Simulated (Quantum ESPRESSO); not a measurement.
# CaO(001) films on Ta(100), stepped through the number of film layers, part 2 of 9

Aim: how the results for CaO(001) films on Ta(100) change with the number of film layers.

Quantum ESPRESSO 7.5; plane-wave DFT, PBE, GBRV ultrasoft pseudopotentials.

So far. Step 2 (Relaxing cell and ions of the reference):  The last row is no step: it is a fresh SCF in the final cell with a new plane-wave basis, -0 meV from the row before.

## Step 3: Relaxing the ions, 0 layers

What the set-up leaves free in this member is relaxed.

System of this step: Ta(100), 4 layers. The cell holds 4 atoms: 4 Ta. Cell: a = 3.317 Å, b = 3.317 Å, c = 20.005 Å, α = 90.0°, β = 90.0°, γ = 90.0°. It derives from Ta. Vacuum lies along c.

File m0.relax.in:

```
&control
  prefix = 'm0.relax'
  outdir = './out'
  pseudo_dir = './pseudo'
  nstep = 90
  forc_conv_thr = 0.0003
  calculation = 'relax'
/
&system
  ibrav = 0
  nat = 4
  ntyp = 1
  ecutwfc = 40
  ecutrho = 200
  occupations = 'smearing'
  smearing = 'mv'
  degauss = 0.02
/
&electrons
  conv_thr = 1e-09
  mixing_beta = 0.3
  electron_maxstep = 120
  mixing_mode = 'local-TF'
/
&ions
/
ATOMIC_SPECIES
  Ta  180.9479  ta_pbe_v1.uspp.F.UPF
CELL_PARAMETERS angstrom
  3.31666479800000 0.00000000000000 0.00000000000000
  0.00000000000000 3.31666479800000 0.00000000000000
  0.00000000000000 0.00000000000000 20.00520020908459
ATOMIC_POSITIONS crystal
  Ta  0.500000000000 0.500000000000 0.375657400451
  Ta  0.000000000000 0.000000000000 0.458552466817 0 0 0
  Ta  0.500000000000 0.500000000000 0.541447533183 0 0 0
  Ta  0.000000000000 0.000000000000 0.624342599549
K_POINTS automatic
  8 8 1 0 0 0
```

Run with:

```console
$ OMP_NUM_THREADS=1 mpirun -n 8 pw.x -nk 4 -in m0.relax.in > m0.relax.out
```

Output:

```text
[banner, memory and clock lines left out]
Program PWSCF v.7.5 starts

          URL

     Message from routine setup:
     using ibrav=0 with symmetry is DISCOURAGED, use correct ibrav instead

     bravais-lattice index     =            0
     lattice parameter (alat)  =       6.2676  a.u.
     unit-cell volume          =    1485.0554 (a.u.)^3
     number of atoms/cell      =            4
     number of atomic types    =            1
     number of electrons       =        52.00
     number of Kohn-Sham states=           31
     kinetic-energy cutoff     =      40.0000  Ry
     charge density cutoff     =     200.0000  Ry
     scf convergence threshold =      1.0E-09
     mixing beta               =       0.3000
     number of iterations used =            8  local-TF  mixing
     energy convergence thresh.=      1.0E-04
     force convergence thresh. =      3.0E-04
     Exchange-correlation= SLA  PW   PBE  PBE
                           (   1   4   3   4   0   0   0)
     nstep                     =           90

     celldm(1)=   6.267588  celldm(2)=   0.000000  celldm(3)=   0.000000
     celldm(4)=   0.000000  celldm(5)=   0.000000  celldm(6)=   0.000000

     crystal axes: (cart. coord. in units of alat)
               a(1) = (   1.000000   0.000000   0.000000 )
               a(2) = (   0.000000   1.000000   0.000000 )
               a(3) = (   0.000000   0.000000   6.031722 )

     reciprocal axes: (cart. coord. in units 2 pi/alat)
               b(1) = (  1.000000  0.000000  0.000000 )
               b(2) = (  0.000000  1.000000  0.000000 )
               b(3) = (  0.000000  0.000000  0.165790 )

     PseudoPot. # 1 for Ta read from file:
     ./pseudo/ta_pbe_v1.uspp.F.UPF
     Pseudo is Ultrasoft + core correction, Zval = 13.0
     Generated by new atomic code, or converted to UPF format
     Using radial grid of  921 points,  7 beta functions with:
                l(1) =   0
                l(2) =   0
                l(3) =   1
                l(4) =   1
                l(5) =   2
                l(6) =   2
                l(7) =   3
     Q(r) pseudized with  6 coefficients,  rinner =    1.300   1.300   1.300
                                                       1.300   1.300   1.300
                                                       1.300

     atomic species   valence    mass     pseudopotential
     Ta               13.00   180.94790     Ta( 1.00)

     16 Sym. Ops., with inversion, found ( 8 have fractional translation)

   Cartesian axes

     site n.     atom                  positions (alat units)
         1        Ta     tau(   1) = (   0.5000000   0.5000000   2.2658610  )
         2        Ta     tau(   2) = (   0.0000000   0.0000000   2.7658610  )
         3        Ta     tau(   3) = (   0.5000000   0.5000000   3.2658610  )
         4        Ta     tau(   4) = (   0.0000000   0.0000000   3.7658610  )

     number of k points=    15  Marzari-Vanderbilt smearing, width (Ry)=  0.0200
                       cart. coord. in units 2pi/alat
        k(    1) = (   0.0000000   0.0000000   0.0000000), wk =   0.0312500
        k(    2) = (   0.0000000   0.1250000   0.0000000), wk =   0.1250000
        k(    3) = (   0.0000000   0.2500000   0.0000000), wk =   0.1250000
        k(    4) = (   0.0000000   0.3750000   0.0000000), wk =   0.1250000
        k(    5) = (   0.0000000  -0.5000000   0.0000000), wk =   0.0625000
        k(    6) = (   0.1250000   0.1250000   0.0000000), wk =   0.1250000
        k(    7) = (   0.1250000   0.2500000   0.0000000), wk =   0.2500000
        k(    8) = (   0.1250000   0.3750000   0.0000000), wk =   0.2500000
        k(    9) = (   0.1250000  -0.5000000   0.0000000), wk =   0.1250000
        k(   10) = (   0.2500000   0.2500000   0.0000000), wk =   0.1250000
        k(   11) = (   0.2500000   0.3750000   0.0000000), wk =   0.2500000
        k(   12) = (   0.2500000  -0.5000000   0.0000000), wk =   0.1250000
        k(   13) = (   0.3750000   0.3750000   0.0000000), wk =   0.1250000
        k(   14) = (   0.3750000  -0.5000000   0.0000000), wk =   0.1250000
        k(   15) = (  -0.5000000  -0.5000000   0.0000000), wk =   0.0312500

     Dense  grid:    70767 G-vectors     FFT dimensions: (  30,  30, 180)

     Smooth grid:    50737 G-vectors     FFT dimensions: (  30,  30, 160)

     Initial potential from superposition of free atoms

     starting charge      51.9956, renormalised to      52.0000

     negative rho (up, down):  3.734E-01 0.000E+00
     Starting wfcs are   52 randomized atomic wfcs

     per-process dynamical memory:    35.8 Mb

     Self-consistent Calculation

     iteration #  1     ecut=    40.00 Ry     beta= 0.30
     Davidson diagonalization with overlap
     ethr =  1.00E-02,  avg # of iterations =  2.0

     negative rho (up, down):  3.753E-01 0.000E+00

     total energy              =    -567.37119134 Ry
     estimated scf accuracy    <       3.26286703 Ry

     iteration #  2     ecut=    40.00 Ry     beta= 0.30
     Davidson diagonalization with overlap
     ethr =  6.27E-03,  avg # of iterations =  1.0

     negative rho (up, down):  3.839E-01 0.000E+00

     total energy              =    -566.89926286 Ry
     estimated scf accuracy    <       2.11361910 Ry

     iteration #  3     ecut=    40.00 Ry     beta= 0.30
     Davidson diagonalization with overlap
     ethr =  4.06E-03,  avg # of iterations =  4.1

     negative rho (up, down):  3.777E-01 0.000E+00

     total energy              =    -566.82117984 Ry
     estimated scf accuracy    <       2.50698658 Ry

     iteration #  4     ecut=    40.00 Ry     beta= 0.30
     Davidson diagonalization with overlap
     ethr =  4.06E-03,  avg # of iterations =  3.1

     negative rho (up, down):  3.775E-01 0.000E+00

     total energy              =    -567.39497195 Ry
     estimated scf accuracy    <       1.38406419 Ry

     iteration #  5     ecut=    40.00 Ry     beta= 0.30
     Davidson diagonalization with overlap
     ethr =  2.66E-03,  avg # of iterations =  1.3

     negative rho (up, down):  3.845E-01 0.000E+00

     total energy              =    -567.16889921 Ry
     estimated scf accuracy    <       1.52830682 Ry

     iteration #  6     ecut=    40.00 Ry     beta= 0.30
     Davidson diagonalization with overlap
     ethr =  2.66E-03,  avg # of iterations =  1.2

     negative rho (up, down):  3.850E-01 0.000E+00

     total energy              =    -567.23700483 Ry
     estimated scf accuracy    <       0.13355863 Ry

     iteration #  7     ecut=    40.00 Ry     beta= 0.30
     Davidson diagonalization with overlap
     ethr =  2.57E-04,  avg # of iterations =  3.8

[...]
negative rho (up, down):  3.910E-01 0.000E+00

     total energy              =    -567.24018164 Ry
     estimated scf accuracy    <          9.5E-11 Ry

     iteration # 15     ecut=    40.00 Ry     beta= 0.30
     Davidson diagonalization with overlap
     ethr =  1.00E-13,  avg # of iterations =  1.7

     negative rho (up, down):  3.910E-01 0.000E+00

     total energy              =    -567.24018164 Ry
     estimated scf accuracy    <          1.9E-11 Ry

     iteration # 16     ecut=    40.00 Ry     beta= 0.30
     Davidson diagonalization with overlap
     ethr =  1.00E-13,  avg # of iterations =  2.6

     negative rho (up, down):  3.910E-01 0.000E+00

     End of self-consistent calculation

          k = 0.0000 0.0000 0.0000 (  6309 PWs)   bands (ev):

   -64.3766 -64.3752 -63.5289 -63.4349 -30.9765 -30.9314 -30.8092 -30.8092
   -30.7695 -30.7695 -30.2071 -30.0166 -30.0166 -29.7674 -29.6629 -29.6629
    -3.6311  -1.5758  -0.0828   0.3173   0.5829   1.2148   3.6729   3.8467
     4.0271   4.2238   4.3005   4.3005   4.4041   4.4041   5.2995

          k = 0.0000 0.1250 0.0000 (  6333 PWs)   bands (ev):

   -64.3748 -64.3736 -63.5251 -63.4381 -30.9942 -30.9355 -30.8292 -30.8247
   -30.7926 -30.7588 -30.1745 -30.0654 -30.0148 -29.7306 -29.6874 -29.6852
    -3.3119  -1.3578   0.1134   0.5243   0.5723   1.4264   3.3644   3.6187
     3.6344   3.8076   3.9311   4.6408   4.6419   4.6994   4.8489

          k = 0.0000 0.2500 0.0000 (  6381 PWs)   bands (ev):

   -64.3705 -64.3697 -63.5143 -63.4475 -31.0314 -30.9727 -30.9110 -30.8881
   -30.7515 -30.7321 -30.1345 -30.1340 -30.0053 -29.7462 -29.7258 -29.6855
    -2.4372  -0.8704   0.3059   0.4452   1.1494   2.3391   2.9044   2.9637
     2.9892   3.5158   4.1320   4.2847   4.6170   5.1032   5.2376

          k = 0.0000 0.3750 0.0000 (  6380 PWs)   bands (ev):

   -64.3662 -64.3658 -63.4983 -63.4621 -31.0628 -31.0488 -30.9549 -30.9486
   -30.7089 -30.7027 -30.1655 -30.1405 -29.9752 -29.8308 -29.7239 -29.6744
    -1.2962  -0.5350   0.0950   0.6058   1.7827   2.4496   2.4894   2.9141
     3.1997   3.5966   3.8994   4.2174   4.6548   5.4745   5.7732

          k = 0.0000-0.5000 0.0000 (  6376 PWs)   bands (ev):

   -64.3643 -64.3643 -63.4799 -63.4799 -31.0780 -31.0780 -30.9733 -30.9733
   -30.6904 -30.6904 -30.1624 -30.1624 -29.9148 -29.9148 -29.6944 -29.6944
    -0.5859  -0.5859   0.3405   0.3405   2.2906   2.2906   2.3241   2.3241
     3.7294   3.7294   3.8875   3.8875   5.2511   5.2511   6.1723

          k = 0.1250 0.1250 0.0000 (  6375 PWs)   bands (ev):

   -64.3732 -64.3721 -63.5214 -63.4410 -31.0007 -30.9390 -30.8477 -30.8180
   -30.8020 -30.7956 -30.1628 -30.0586 -30.0429 -29.7364 -29.7145 -29.6701
    -3.0021  -1.1137   0.3637   0.6854   0.7498   1.4228   3.0528   3.2460
     3.2466   4.0745   4.0921   4.2333   4.5134   4.5330   5.1248

          k = 0.1250 0.2500 0.0000 (  6348 PWs)   bands (ev):

   -64.3691 -64.3684 -63.5110 -63.4494 -31.0241 -30.9632 -30.9029 -30.9012
   -30.7843 -30.7753 -30.1639 -30.1100 -30.0163 -29.7792 -29.6951 -29.6941
    -2.1579  -0.5598   0.6178   0.7737   1.2249   2.0780   2.4095   2.9358
     2.9669   3.5129   4.0091   4.0559   4.3829   4.8257   5.3298

          k = 0.1250 0.3750 0.0000 (  6343 PWs)   bands (ev):

   -64.3651 -64.3647 -63.4959 -63.4625 -31.0500 -31.0278 -30.9629 -30.9524
   -30.7540 -30.7430 -30.1870 -30.1599 -29.9598 -29.8166 -29.7199 -29.6955
    -1.0548  -0.1882   0.3897   0.9069   1.6399   2.2138   2.2893   2.6760
     3.3095   3.5021   4.0317   4.1168   4.2869   5.2782   5.7812

          k = 0.1250-0.5000 0.0000 (  6330 PWs)   bands (ev):

   -64.3633 -64.3633 -63.4788 -63.4788 -31.0600 -31.0600 -30.9791 -30.9791
   -30.7340 -30.7340 -30.1889 -30.1889 -29.8866 -29.8866 -29.7104 -29.7104
    -0.2830  -0.2830   0.5546   0.5546   2.0537   2.0537   2.1698   2.1698
     3.7745   3.7745   4.1783   4.1783   4.8095   4.8095   6.0626

          k = 0.2500 0.2500 0.0000 (  6327 PWs)   bands (ev):

   -64.3657 -64.3652 -63.5022 -63.4549 -31.0167 -30.9597 -30.9413 -30.8794
   -30.8660 -30.8321 -30.2272 -30.1026 -30.0010 -29.8023 -29.7186 -29.6852
    -1.4281   0.2033   1.1870   1.3276   1.5551   1.8559   1.8805   2.6165
     2.7462   3.0258   3.6519   4.1966   4.3288   4.6555   5.3943

          k = 0.2500 0.3750 0.0000 (  6337 PWs)   bands (ev):

   -64.3623 -64.3621 -63.4897 -63.4641 -31.0238 -30.9917 -30.9843 -30.9656
   -30.8351 -30.8342 -30.2565 -30.1546 -29.9373 -29.8284 -29.7367 -29.7049
    -0.5454   0.6811   1.0252   1.0843   1.7639   2.0998   2.1697   2.4007
     2.7946   3.1543   3.8142   4.4214   4.4634   4.8275   5.8460

          k = 0.2500-0.5000 0.0000 (  6328 PWs)   bands (ev):

   -64.3608 -64.3608 -63.4762 -63.4762 -31.0195 -31.0195 -31.0039 -31.0039
   -30.8233 -30.8233 -30.2201 -30.2201 -29.8745 -29.8745 -29.7302 -29.7302
     0.2020   0.2020   0.9842   0.9842   1.8530   1.8530   2.3180   2.3180
     3.3589   3.3589   4.2227   4.2227   4.9190   4.9190   5.9894

          k = 0.3750 0.3750 0.0000 (  6317 PWs)   bands (ev):

   -64.3596 -64.3594 -63.4815 -63.4676 -31.0362 -31.0153 -31.0072 -30.9577
   -30.8900 -30.8699 -30.2653 -30.1584 -29.9531 -29.8814 -29.7403 -29.6993
    -0.2015   0.4272   1.5472   1.7080   1.8419   2.1669   2.2390   2.4783
     2.7781   2.7784   4.2354   4.8571   4.9158   5.0666   5.9986

          k = 0.3750-0.5000 0.0000 (  6318 PWs)   bands (ev):

   -64.3584 -64.3584 -63.4735 -63.4735 -31.0499 -31.0499 -30.9919 -30.9919
   -30.8764 -30.8764 -30.2084 -30.2084 -29.9408 -29.9408 -29.7150 -29.7150
     0.0462   0.0462   1.6552   1.6552   1.9434   1.9434   2.5028   2.5028
     2.9323   2.9323   4.8229   4.8229   5.5859   5.5859   6.2024

          k =-0.5000-0.5000 0.0000 (  6296 PWs)   bands (ev):

   -64.3574 -64.3574 -63.4725 -63.4725 -31.0757 -31.0757 -30.9901 -30.9901
   -30.8821 -30.8821 -30.1807 -30.1807 -29.9942 -29.9942 -29.7049 -29.7049
    -0.0745  -0.0745   1.8037   1.8037   2.0986   2.0986   2.2242   2.2242
     3.1311   3.1311   5.5333   5.5333   6.2358   6.2358   6.3193

     the Fermi energy is     3.8253 ev

!    total energy              =    -567.24018164 Ry
     estimated scf accuracy    <          3.9E-12 Ry
     smearing contrib. (-TS)   =      -0.00094047 Ry
     internal energy E=F+TS    =    -567.23924118 Ry

     The total energy is F=E-TS. E is the sum of the following terms:
     one-electron contribution =   -2640.75870561 Ry
     hartree contribution      =    1317.02236082 Ry
     xc contribution           =    -168.66654439 Ry
     ewald contribution        =     925.16364800 Ry

     convergence has been achieved in  16 iterations

     negative rho (up, down):  3.910E-01 0.000E+00

     Forces acting on atoms (cartesian axes, Ry/au):

     atom    1 type  1   force =     0.00000000    0.00000000    0.00001407
     atom    2 type  1   force =     0.00000000    0.00000000   -0.00412972
     atom    3 type  1   force =     0.00000000    0.00000000    0.00412972
     atom    4 type  1   force =     0.00000000    0.00000000   -0.00001407

     Total force =     0.000020     Total SCF correction =     0.000008
     SCF correction compared to forces is large: reduce conv_thr to get better values
     Energy error            =      1.2E-06 Ry
     Gradient error          =      1.4E-05 Ry/Bohr

     bfgs converged in   7 scf cycles and   6 bfgs steps
     (criteria: energy <  1.0E-04 Ry, force <  3.0E-04 Ry/Bohr)

     End of BFGS Geometry Optimization

     Final energy             =    -567.2401816411 Ry

     File ./out/m0.relax.bfgs deleted, as requested
Begin final coordinates

ATOMIC_POSITIONS (crystal)
Ta               0.5000000000        0.5000000000        0.3828234368
Ta               0.0000000000        0.0000000000        0.4585524668    0   0   0
Ta               0.5000000000        0.5000000000        0.5414475332    0   0   0
Ta               0.0000000000        0.0000000000        0.6171765632
End final coordinates

     XML data file, charge density, pseudopotentials, collected wavefunctions

                                        0.00s GPU  (    2983 calls)
```

The job ended after 2.8 min (8 MPI ranks of Arm Neoverse V2, shared host; peak memory 0.94 GiB; 23 min of CPU time).

The steps of the relaxation:

| step | energy less that of the first step (eV) | largest force (eV/Å) |
| --- | --- | --- |
| 1 | 0.0000 | 0.9622 |
| 2 | -0.0357 | 0.8381 |
| 3 | -0.0692 | 0.6994 |
| 4 | -0.1080 | 0.4871 |
| 5 | -0.1394 | 0.1488 |
| 6 | -0.1424 | 0.0110 |
| 7 | -0.1424 | 0.0004 |

The atoms that moved most (Å):

| atom | dx | dy | dz | length |
| --- | --- | --- | --- | --- |
| Ta1 | 0.000 | 0.000 | 0.143 | 0.143 |
| Ta4 | 0.000 | 0.000 | -0.143 | 0.143 |

The relaxation lowers the energy by 36 meV an atom. On the free atoms the largest force ends at 0.000 eV/Å.

This step gave:

```
free energy  : -7717.6958 eV
Fermi energy : 3.825 eV
```

[end of part 2 of 9]

[Logs are printed without paths, hosts, clocks, repeated set-up lines and the standing remarks that a program may print on its own settings, such as how far it seeks lower states.]

[Hosts, paths, dates, database ids (printed as entryN), source tags and the programs' standing remarks are cut or masked in the printed files.]

[Maps of the electrostatic potential energy from the unnamed code leave out the sawtooth potential of an applied field or a dipole correction, so their vacuum need not be flat; planar profiles and work functions include it.]
